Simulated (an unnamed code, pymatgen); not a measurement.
**From a powder pattern to the unit cell**

A single-phase powder gives the lines below with Cu Kα (mean) X-rays, λ = 1.54184 Å. It contains Ba, Ni and Ti. Its calculated density is 5.23 g/cm³.

Simulated with pymatgen: kinematic powder X-ray diffraction, neutral independent atoms without anomalous dispersion, Lorentz-polarisation factor of an unpolarised beam without monochromator; isotropic B of 1 Å² (Ba), 1.41 Å² (Ni) and 1.59 Å² (Ti). Listed are all lines between 5° and 70°, the first 22.

| 2θ (°) | I |
| --- | --- |
| 14.887 | 8.9 |
| 22.174 | 12.8 |
| 29.673 | 27.7 |
| 30.034 | 9.1 |
| 30.806 | 87.0 |
| 33.353 | 100.0 |
| 42.462 | 47.8 |
| 42.727 | 3.2 |
| 43.561 | 40.5 |
| 45.239 | 2.6 |
| 48.412 | 3.5 |
| 52.882 | 6.3 |
| 53.371 | 31.2 |
| 55.476 | 13.6 |
| 58.451 | 2.6 |
| 61.611 | 12.9 |
| 62.424 | 5.3 |
| 62.461 | 23.4 |
| 63.776 | 1.0 |
| 64.175 | 0.2 |
| 66.329 | 0.7 |
| 69.860 | 3.8 |

Q: What are the crystal system, the lattice parameters and the possible space groups?

The lines index on tetragonal axes, where 1/d² = (h² + k²)/a² + l²/c². Least squares over the listed lines gives 1/a² = 0.055163 and 1/c² = 0.007060 Å⁻².

```
2θ (°)  1/d² obs  hkl  1/d² calc
14.887   0.02824  002    0.02824
22.174   0.06222  101    0.06222
29.673   0.11032  110    0.11033
30.034   0.11296  004    0.11296
30.806   0.11870  103    0.11870
33.353   0.13856  112    0.13857
42.462   0.22065  200    0.22065
42.727   0.22329  114    0.22329
43.561   0.23166  105    0.23166
45.239   0.24890  202    0.24889
48.412   0.28287  211    0.28287
52.882   0.33361  204    0.33361
53.371   0.33935  213    0.33936
55.476   0.36449  116    0.36449
58.451   0.40111  107    0.40111
61.611   0.44130  220    0.44130
62.424   0.45184  008    0.45184
62.461   0.45232  215    0.45232
63.776   0.46955  222    0.46954
64.175   0.47481  206    0.47481
66.329   0.50353  301    0.50353
69.860   0.55163  310    0.55163
```

Cell: a = 4.2577 Å, c = 11.9013 Å; volume 215.7 Å³.

All indices obey h+k+l=2n, so the lattice is body-centred (I). The space group sets no further condition on zones or rows. Absences alone leave I4, I-4, I4/m, I422, I4mm, I-4m2, I-42m and I4/mmm; intensities must choose among them.

The cell's mass is ρV/1.6605 = 679 u, which 2 × BaTi3Ni (339.62 u each) matches.

The structure behind the pattern is BaTi3Ni in I4mm (no. 107):

```csv
site,atom,x,y,z
2a,Ba,1/2,1/2,0.4962
2a,Ni,1/2,1/2,0.1205
2a,Ti,0,0,0.3895
4b,Ti,1/2,0,0.2384
```

A made-up structure: cell and coordinates come from a PBE relaxation of a made-up starting structure.

What the underlying runs cost (BaTi3Ni), all on 4 threads of Arm Neoverse V2, shared host:

| program | run | level | atoms | k-mesh | cutoff | wall time |
| --- | --- | --- | --- | --- | --- | --- |
| pymatgen | X-ray powder pattern | – | – | – | – | 1.3 s |
| unnamed code | cell relaxation | PBE, spin-polarised | 5 | 9×9×9 | 420 eV | 5 min |

[Logs are printed without paths, hosts, clocks, repeated set-up lines and the standing remarks that a program may print on its own settings, such as how far it seeks lower states.]

[A formula made up here can match a known compound.]
